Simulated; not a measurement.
# Random alloy of the polar orthorhombic (Pca2_1) HfO2-TiO2 line, x = 0.0625 (96 atoms): geometry optimisation

Aim: bring random alloy of the polar orthorhombic (Pca2_1) HfO2-TiO2 line, x = 0.0625 (96 atoms) to a nearby minimum of the energy and see what moves.

Calculated with an electronic-structure code; Kohn-Sham DFT, PBE, PAW (set soft_2), plane waves.

Report form: the programs' logs are mostly left out.

### 1. The starting structure

The cell holds 96 atoms: 30 Hf, 64 O and 2 Ti. Its edges and angles: a = 10.507 Å, b = 10.068 Å, c = 10.128 Å, α = 90.0°, β = 90.0°, γ = 90.0°. It derives from HfO2 (polar orthorhombic (Pca2_1) HfO2-TiO2) and TiO2, repeated 2×2×2. Polar orthorhombic (Pca2_1) HfO2-TiO2: 96 atoms, 2 of 32 Hf sites given to Ti at random, cell and internal coordinates interpolated linearly between the end members (Vegard's rule); not relaxed, displaced by a Gaussian of 0.02 Å. Lattice constants are starting values near those of PBE.

Before any run, some limits are plain. The host structure and its lattice constant were typed by rule, without a check against the phase diagram. No spin–orbit coupling is included, so levels derived from the heavy atoms are approximate.

### 2. Single point at the start

The forces at the start show how far the geometry lies from a minimum of this functional.

File input.yaml:

```yaml
crystal:
  lattice:
    - [10.5068, 0.0, 0.0]
    - [0.0, 10.06819, 0.0]
    - [0.0, 0.0, 10.128]
  atoms:
    - { symbol: Hf, position: [0.01859, 0.13128, 0.12896] }
    - { symbol: Hf, position: [0.48246, 0.36922, 0.37546] }
    - { symbol: Hf, position: [0.26882, 0.36599, 0.13063] }
    - { symbol: Hf, position: [0.23403, 0.1354, 0.37593] }
    - { symbol: O, position: [0.17939, 0.03024, 0.05524] }
    - { symbol: O, position: [0.31791, 0.46866, 0.30127] }
    - { symbol: O, position: [0.43008, 0.47016, 0.05083] }
    - { symbol: O, position: [0.07218, 0.03279, 0.30399] }
    - { symbol: O, position: [0.36521, 0.23064, 0.00426] }
    - { symbol: O, position: [0.13472, 0.26747, 0.25555] }
    - { symbol: O, position: [0.11218, 0.26721, 0.00314] }
    - { symbol: O, position: [0.38489, 0.23067, 0.25447] }
    - { symbol: Ti, position: [0.01337, 0.13297, 0.63328] }
    - { symbol: Hf, position: [0.48591, 0.36712, 0.87825] }
    - { symbol: Hf, position: [0.26408, 0.37086, 0.6301] }
    - { symbol: Hf, position: [0.23329, 0.13288, 0.88415] }
    - { symbol: O, position: [0.18023, 0.03223, 0.55359] }
    - { symbol: O, position: [0.31933, 0.46673, 0.80231] }
    - { symbol: O, position: [0.4296, 0.47017, 0.55466] }
    - { symbol: O, position: [0.07177, 0.03157, 0.80475] }
    - { symbol: O, position: [0.36206, 0.23449, 0.50551] }
    - { symbol: O, position: [0.13593, 0.26897, 0.75435] }
    - { symbol: O, position: [0.11565, 0.27102, 0.50882] }
    - { symbol: O, position: [0.38384, 0.22913, 0.7535] }
    - { symbol: Hf, position: [0.0158, 0.63424, 0.13062] }
    - { symbol: Hf, position: [0.48065, 0.86689, 0.38164] }
    - { symbol: Hf, position: [0.26594, 0.86901, 0.12956] }
    - { symbol: Hf, position: [0.23412, 0.63287, 0.38081] }
    - { symbol: O, position: [0.18038, 0.53124, 0.05168] }
    - { symbol: O, position: [0.32072, 0.96924, 0.30523] }
    - { symbol: O, position: [0.43228, 0.96937, 0.05226] }
    - { symbol: O, position: [0.06878, 0.53184, 0.30315] }
    - { symbol: O, position: [0.36285, 0.73209, 0.00328] }
    - { symbol: O, position: [0.13783, 0.76711, 0.25692] }
    - { symbol: O, position: [0.11427, 0.76918, 0.00234] }
    - { symbol: O, position: [0.38682, 0.73347, 0.25262] }
    - { symbol: Hf, position: [0.01499, 0.63256, 0.62729] }
    - { symbol: Hf, position: [0.4851, 0.86918, 0.8783] }
    - { symbol: Hf, position: [0.26617, 0.86489, 0.62992] }
    - { symbol: Hf, position: [0.23142, 0.63473, 0.88081] }
    - { symbol: O, position: [0.17995, 0.52946, 0.55552] }
    - { symbol: O, position: [0.32374, 0.96531, 0.80544] }
    - { symbol: O, position: [0.4331, 0.96967, 0.55063] }
    - { symbol: O, position: [0.07164, 0.53064, 0.80181] }
    - { symbol: O, position: [0.36116, 0.73309, 0.50607] }
    - { symbol: O, position: [0.13531, 0.76903, 0.75224] }
    - { symbol: O, position: [0.11503, 0.76809, 0.50413] }
    - { symbol: O, position: [0.38631, 0.73373, 0.75598] }
    - { symbol: Hf, position: [0.51651, 0.13277, 0.13015] }
    - { symbol: Hf, position: [0.98568, 0.36796, 0.38135] }
    - { symbol: Hf, position: [0.76491, 0.36266, 0.13205] }
    - { symbol: Hf, position: [0.73866, 0.13338, 0.3798] }
    - { symbol: O, position: [0.67974, 0.03076, 0.05303] }
    - { symbol: O, position: [0.81786, 0.46797, 0.30103] }
    - { symbol: O, position: [0.93047, 0.46841, 0.05398] }
    - { symbol: O, position: [0.56967, 0.03296, 0.30342] }
    - { symbol: O, position: [0.86767, 0.22823, 0.00322] }
    - { symbol: O, position: [0.63822, 0.27302, 0.25401] }
    - { symbol: O, position: [0.61358, 0.26755, 0.00713] }
    - { symbol: O, position: [0.88595, 0.23335, 0.25387] }
    - { symbol: Hf, position: [0.51308, 0.13312, 0.63099] }
    - { symbol: Hf, position: [0.98696, 0.36728, 0.87878] }
    - { symbol: Hf, position: [0.76657, 0.36798, 0.63055] }
    - { symbol: Hf, position: [0.73436, 0.1348, 0.88073] }
    - { symbol: O, position: [0.68363, 0.03321, 0.5543] }
    - { symbol: O, position: [0.8169, 0.4702, 0.80383] }
    - { symbol: O, position: [0.93154, 0.47107, 0.55221] }
    - { symbol: O, position: [0.57157, 0.02988, 0.80686] }
    - { symbol: O, position: [0.86096, 0.2285, 0.50124] }
    - { symbol: O, position: [0.6348, 0.26578, 0.75836] }
    - { symbol: O, position: [0.61288, 0.26533, 0.5067] }
    - { symbol: O, position: [0.88538, 0.22954, 0.75623] }
    - { symbol: Hf, position: [0.51669, 0.63164, 0.13278] }
    - { symbol: Hf, position: [0.98475, 0.87071, 0.38099] }
    - { symbol: Hf, position: [0.76847, 0.86772, 0.12759] }
    - { symbol: Hf, position: [0.73916, 0.63142, 0.37961] }
    - { symbol: O, position: [0.67867, 0.5306, 0.05348] }
    - { symbol: O, position: [0.82038, 0.97031, 0.30654] }
    [... 12 atom lines left out ...]
    - { symbol: O, position: [0.93159, 0.97207, 0.5545] }
    - { symbol: O, position: [0.57168, 0.52926, 0.80129] }
    - { symbol: O, position: [0.86076, 0.73445, 0.504] }
    - { symbol: O, position: [0.63916, 0.76645, 0.75364] }
    - { symbol: O, position: [0.61368, 0.76983, 0.50462] }
    - { symbol: O, position: [0.8869, 0.73203, 0.75485] }
kpoints:
  mp_grid: { grid: [2, 2, 2] }
hamiltonian:
  xc: pbe
scf:
  occupations: { method: fermi_dirac, width: 0.025 }
output:
  forces: true
```

The run is started by

```console
$ dft run input.yaml --threads 9 --pin off --max-ram 76800MiB --backend cuda --events-out ev --progress --plain --runs-dir out
```

Elapsed: 5.4 s, on 1 × NVIDIA H100 80GB HBM3 with 9 threads of AMD EPYC 7R13 (Zen 3), shared host; peak memory 1.5 GiB; 18 s of CPU time.

That memory is the host's; the program planned up to 32.9 GiB on the GPU.

Read from the output:

- free energy: -513122.3614 eV
- free energy per atom: -5345.0246 eV/atom
- SCF cycles: 11
- r.m.s. force component: 0.515 eV/Å
- longest force: 2.036 eV/Å
- Fermi energy: 15.63 eV

The r.m.s. force component of 0.52 eV/Å sets the starting point.

Neighbours are counted within 2.82 Å (O-Hf), 2.68 Å (O-Ti).

Length of the force by element and coordination:

| element | coordination | atoms | mean length of the force (eV/Å) | spread | least | most |
| --- | --- | --- | --- | --- | --- | --- |
| Hf | all | 30 | 0.998 | 0.438 | 0.251 | 1.75 |
| O | all | 64 | 0.681 | 0.383 | 0.155 | 2.04 |
| O | 3 | 32 | 0.670 | 0.376 | 0.155 | 1.66 |
| O | 4 | 32 | 0.694 | 0.390 | 0.241 | 2.04 |
| Ti | all | 2 | 0.901 | 0.123 | 0.779 | 1.02 |

### 3. Cell and atoms relaxed

The cell is relaxed with the atoms, since the starting lattice needn't suit this functional.

input.yaml: that of step 2 with these lines changed.

```diff
@@ -15 +15,5 @@
   forces: true
+relax:
+  f_tol: 0.04
+  max_steps: 150
+  cell: {}
```

Elapsed: 39 s, on 1 × NVIDIA H100 80GB HBM3 with 9 threads; peak memory 1.6 GiB.

That memory is the host's; the program planned up to 33.6 GiB on the GPU.

The program notes that the band table was not solved further than the SCF left it.

Step by step:

| step | energy less that of the first step (eV) | largest force component (eV/Å) | pressure (GPa) | volume (Å³) |
| --- | --- | --- | --- | --- |
| 1 | 0.0000 | 1.5246 | 4.22 | 1071.38 |
| 2 | -1.2690 | 0.8372 | -1.30 | 1092.19 |
| 3 | -1.7508 | 0.8317 | -0.01 | 1086.57 |
| 4 | -1.8460 | 0.1643 | 0.13 | 1086.12 |
| 5 | -1.8556 | 0.2932 | -0.04 | 1086.75 |
| 6 | -1.8773 | 0.0604 | -0.02 | 1086.95 |
| 7 | -1.8793 | 0.0124 | 0.01 | 1086.74 |
| 8* | -1.9612 | 0.0122 | 0.14 | 1086.74 |
| 9 | -1.9571 | 0.0086 | -0.01 | 1087.68 |
| 10* | -1.9608 | 0.0086 | 0.00 | 1087.68 |

Relaxation steps marked * repeat the geometry before them on a plane-wave basis chosen anew for their cell, so energy and pressure can jump there.

| cell as run | before | after | change |
| --- | --- | --- | --- |
| a (Å) | 10.507 | 10.582 | +0.7 % |
| b (Å) | 10.068 | 10.098 | +0.3 % |
| c (Å) | 10.128 | 10.179 | +0.5 % |
| α (°) | 90.00 | 90.05 | +0.1 % |
| β (°) | 90.00 | 90.03 | +0.0 % |
| γ (°) | 90.00 | 90.04 | +0.0 % |
| volume (Å³/atom) | 11.16 | 11.33 | +1.5 % |

The atoms that moved most (Å, as changes of fractional coordinates times the final cell):

| atom | dx | dy | dz | length |
| --- | --- | --- | --- | --- |
| O20 | -0.099 | -0.120 | 0.065 | 0.169 |
| O90 | -0.024 | -0.072 | 0.138 | 0.158 |
| O23 | -0.100 | -0.093 | -0.010 | 0.137 |
| O72 | 0.072 | -0.059 | -0.098 | 0.135 |
| O46 | 0.084 | -0.079 | -0.047 | 0.124 |
| O91 | 0.056 | 0.091 | 0.063 | 0.124 |
| O96 | 0.080 | 0.066 | 0.050 | 0.116 |
| O17 | -0.015 | 0.044 | 0.103 | 0.113 |

The relaxation changed the energy by -20.4 meV/atom, and atoms moved by 0.065 Å r.m.s., 0.17 Å at most.

### 4. Structure statistics after relaxation

Bonds before and after, by the cutoffs listed below:

| pair | bonds before | bonds after | mean before (Å) | mean after (Å) | spread before (Å) | spread after (Å) |
| --- | --- | --- | --- | --- | --- | --- |
| O-Hf | 210 | 210 | 2.151 | 2.165 | 0.082 | 0.080 |
| O-Ti | 14 | 14 | 2.150 | 2.112 | 0.097 | 0.176 |

Density 9.88 g/cm³, 11.33 Å³ an atom.

g(r), total and by pair (bins of 0.2 Å):

| r (Å) | total | O-O | O-Hf | O-Ti | Hf-Hf | Hf-Ti | Ti-Ti |
| --- | --- | --- | --- | --- | --- | --- | --- |
| 1.80 | 0.06 | 0.00 | 0.00 | 1.98 | 0.00 | 0.00 | 0.00 |
| 2.00 | 0.90 | 0.00 | 1.79 | 5.70 | 0.00 | 0.00 | 0.00 |
| 2.20 | 3.36 | 0.00 | 7.93 | 1.99 | 0.00 | 0.00 | 0.00 |
| 2.40 | 0.22 | 0.07 | 0.42 | 0.62 | 0.00 | 0.00 | 0.00 |
| 2.60 | 1.32 | 2.93 | 0.00 | 0.53 | 0.00 | 0.00 | 0.00 |
| 2.80 | 1.56 | 3.50 | 0.00 | 0.00 | 0.00 | 0.00 | 0.00 |
| 3.00 | 0.35 | 0.80 | 0.00 | 0.00 | 0.00 | 0.00 | 0.00 |
| 3.20 | 0.57 | 0.66 | 0.64 | 0.33 | 0.00 | 0.00 | 0.00 |
| 3.40 | 0.98 | 0.75 | 0.45 | 0.88 | 3.88 | 4.29 | 0.00 |
| 3.60 | 1.24 | 1.38 | 0.64 | 0.26 | 3.05 | 4.46 | 0.00 |
| 3.80 | 0.84 | 0.46 | 0.50 | 0.95 | 3.81 | 1.54 | 15.60 |
| 4.00 | 1.29 | 1.06 | 1.46 | 1.28 | 1.55 | 1.85 | 0.00 |
| 4.20 | 1.61 | 1.27 | 2.36 | 2.47 | 0.00 | 0.00 | 0.00 |
| 4.40 | 0.82 | 0.08 | 1.77 | 1.73 | 0.00 | 0.00 | 0.00 |
| 4.60 | 0.57 | 0.58 | 0.69 | 0.79 | 0.00 | 0.00 | 0.00 |
| 4.80 | 1.01 | 1.16 | 1.12 | 1.04 | 0.00 | 0.00 | 0.00 |
| 5.00 | 0.80 | 1.02 | 0.35 | 0.27 | 1.84 | 1.43 | 0.00 |
| 5.20 | 1.16 | 1.62 | 0.76 | 0.62 | 0.91 | 1.60 | 0.00 |
| 5.40 | 0.95 | 1.17 | 0.89 | 0.93 | 0.30 | 0.25 | 0.00 |
| 5.60 | 0.95 | 0.70 | 1.43 | 1.73 | 0.00 | 0.00 | 0.00 |
| 5.80 | 1.46 | 1.90 | 1.41 | 1.12 | 0.00 | 0.00 | 0.00 |
| 6.00 | 0.47 | 0.63 | 0.11 | 0.28 | 1.18 | 1.78 | 0.00 |
| 6.20 | 1.08 | 0.94 | 0.69 | 0.79 | 3.17 | 3.21 | 0.00 |
| 6.40 | 1.21 | 1.03 | 1.09 | 0.74 | 2.58 | 2.49 | 0.00 |
| 6.60 | 1.01 | 0.73 | 1.38 | 1.40 | 0.66 | 0.49 | 0.00 |
| 6.80 | 0.78 | 0.35 | 1.24 | 1.40 | 0.55 | 0.80 | 0.00 |
| 7.00 | 0.82 | 0.87 | 0.99 | 0.83 | 0.02 | 0.14 | 0.00 |
| 7.20 | 1.01 | 1.24 | 0.69 | 0.78 | 1.37 | 1.39 | 0.00 |

Bonds by pair of elements; cutoffs follow the first minimum of g(r), held within bounds set by covalent radii, and pairs that aren't listed don't count as bonded:

| pair A-B | cutoff (Å) | bonds | mean length (Å) | spread (Å) | shortest (Å) | B about A | A about B |
| --- | --- | --- | --- | --- | --- | --- | --- |
| O-Hf | 2.82 | 210 | 2.17 | 0.08 | 2.02 | 3.28 | 7 |
| O-Ti | 2.64 | 14 | 2.11 | 0.176 | 1.85 | 0.219 | 7 |

How many atoms have how many bonded neighbours:

| element | mean | 3 | 4 | 7 |
| --- | --- | --- | --- | --- |
| Hf | 7 | 0 | 0 | 30 |
| O | 3.5 | 32 | 32 | 0 |
| Ti | 7 | 0 | 0 | 2 |

Bond angles, per cent of each kind in bins of 5°:

| angle (°) | O-Hf-O | Hf-O-Hf | O-Ti-O | Hf-O-Ti |
| --- | --- | --- | --- | --- |
| 65–70 | 1.8 | 0.0 | 4.8 | 0.0 |
| 70–75 | 23.7 | 0.0 | 21.4 | 0.0 |
| 75–80 | 3.6 | 0.0 | 4.8 | 0.0 |
| 80–85 | 18.4 | 0.0 | 14.3 | 0.0 |
| 85–90 | 1.3 | 0.0 | 7.1 | 0.0 |
| 90–95 | 8.4 | 0.0 | 2.4 | 0.0 |
| 95–100 | 0.0 | 4.3 | 2.4 | 5.9 |
| 100–105 | 0.0 | 19.4 | 0.0 | 20.6 |
| 105–110 | 4.1 | 36.0 | 7.1 | 29.4 |
| 110–115 | 5.6 | 6.7 | 4.8 | 11.8 |
| 115–120 | 5.2 | 0.0 | 4.8 | 2.9 |
| 120–125 | 4.4 | 5.5 | 2.4 | 5.9 |
| 125–130 | 4.4 | 28.1 | 4.8 | 14.7 |
| 130–135 | 4.6 | 0.0 | 0.0 | 8.8 |
| 135–140 | 0.2 | 0.0 | 4.8 | 0.0 |
| 140–145 | 0.0 | 0.0 | 0.0 | 0.0 |
| 145–150 | 4.8 | 0.0 | 4.8 | 0.0 |
| 150–155 | 0.0 | 0.0 | 0.0 | 0.0 |
| 155–160 | 1.0 | 0.0 | 4.8 | 0.0 |
| 160–165 | 8.6 | 0.0 | 2.4 | 0.0 |
| 165–170 | 0.0 | 0.0 | 2.4 | 0.0 |

Bond angles (no mean is given where the spread exceeds 20°):

| angle | count | mean (°) | spread (°) |
| --- | --- | --- | --- |
| O-Hf-O | 630 | - | - |
| Hf-O-Hf | 253 | 113 | 10.3 |
| O-Ti-O | 42 | - | - |
| Hf-O-Ti | 34 | 113 | 10.6 |
| Ti-O-Ti | 1 | 129 | 0 |

Bond length by coordination (bonds to H left out):

| element | coordination | atoms | mean bond length (Å) |
| --- | --- | --- | --- |
| O | 3 | 32 | 2.11 |
| O | 4 | 32 | 2.2 |

First main peaks of g(r), for some of the pairs, lie near 2.80 Å (O-O), 2.15 Å (O-Hf), 2.01 Å (O-Ti) and 3.49 Å (Hf-Ti). By these cutoffs all Hf atoms have 7, 50 % of O atoms have 3 and as many 4 and all Ti atoms have 7 bonded neighbours.

(Continued in part 2 of 2.)

[Logs are printed without paths, hosts, clocks, repeated set-up lines and the standing remarks that a program may print on its own settings, such as how far it seeks lower states.]

[Hosts, paths, dates, database ids (printed as entryN), source tags and the programs' standing remarks are cut or masked in the printed files.]
